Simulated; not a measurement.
## Carriers in InGa3N4 (ordered alloy, x = 0.75, cubic ordering, run in its primitive cell, cell built by hand): cost of one run

DFT r2SCAN, scalar-relativistic, plane waves, PAW; PAW set soft_1. The cell holds 8 atoms.

The structure was built from a prototype and need not be the compound's stable phase.

input.yaml reads:

```yaml
crystal:
  lattice:
    - [4.6233633154, 0.0, 0.0]
    - [0.0, 4.6233633154, 0.0]
    - [0.0, 0.0, 4.6233633154]
  atoms:
    - { symbol: Ga, position: [0.0, 0.0, 0.5] }
    - { symbol: Ga, position: [0.0, 0.5, 0.0] }
    - { symbol: Ga, position: [0.5, 0.0, 0.0] }
    - { symbol: In, position: [0.5, 0.5, 0.5] }
    - { symbol: "N", position: [0.2354908349, 0.2354908349, 0.7645091651] }
    - { symbol: "N", position: [0.2354908349, 0.7645091651, 0.2354908349] }
    - { symbol: "N", position: [0.7645091651, 0.2354908349, 0.2354908349] }
    - { symbol: "N", position: [0.7645091651, 0.7645091651, 0.7645091651] }
kpoints:
  mp_grid: { grid: [6, 6, 6] }
hamiltonian:
  xc: r2scan
  pseudopotentials: { kind: paw, paw: { folder: soft_1 } }
scf:
  occupations: { method: fixed }
output:
  forces: true
  stress: true
  eigenvalues: true
relax:
  adjacent_minimum: "off"
  f_tol: 0.001
  max_steps: 60
  cell: { stress_tol: 0.01 }
```

Launch:

```sh
$ dft run input.yaml --threads 4 --pin off --max-ram 9216MiB --backend cpu --events-out ev --progress --plain --runs-dir out
```

The cutoff in use is 500 eV. For reference, a run of the same kind (8 atoms, 10 k-points, 44 bands and 2,517 plane waves; 26 SCF cycles) took 38 s and 0.6 GiB on the same hardware.

**Question.** How long does this run take on 4 threads of Intel Xeon at 2.50GHz (Skylake/Cascade Lake), shared host, and how much memory does it need?

A cutoff of 500 eV is a sphere of radius 11.5 Å⁻¹, so a cell of 99 Å³ holds about V·G³/6π² = 2,509 plane waves. At two electrons a band, the 72 electrons need 36 bands, and 8 more are carried. Symmetry cuts the 6×6×6 mesh from 216 to 20 points. The run has 20 k-points, 44 bands and 2,517 plane waves. Taking the work of a cycle as k-points × spins × bands × plane waves, that is 2 times the reference, or 76 s at the reference's 26 cycles. The run needed 15 SCF cycles over 2 ionic steps, which makes it about 44 s. One copy of the wavefunctions takes 0.033 GiB at 16 bytes a coefficient, against 0.017 GiB in the reference; grids, projectors and work arrays come on top. Measured: about 33 s, with a peak of 0.63 GiB. The run was quicker than this simple count says.

[Launcher and loader lines and one remark on files are left out of these logs.]

[Logs are printed without paths, hosts, clocks, repeated set-up lines and the standing remarks that a program may print on its own settings, such as how far it seeks lower states.]

[Hosts, paths, dates, database ids (printed as entryN), source tags and the programs' standing remarks are cut or masked in the printed files.]
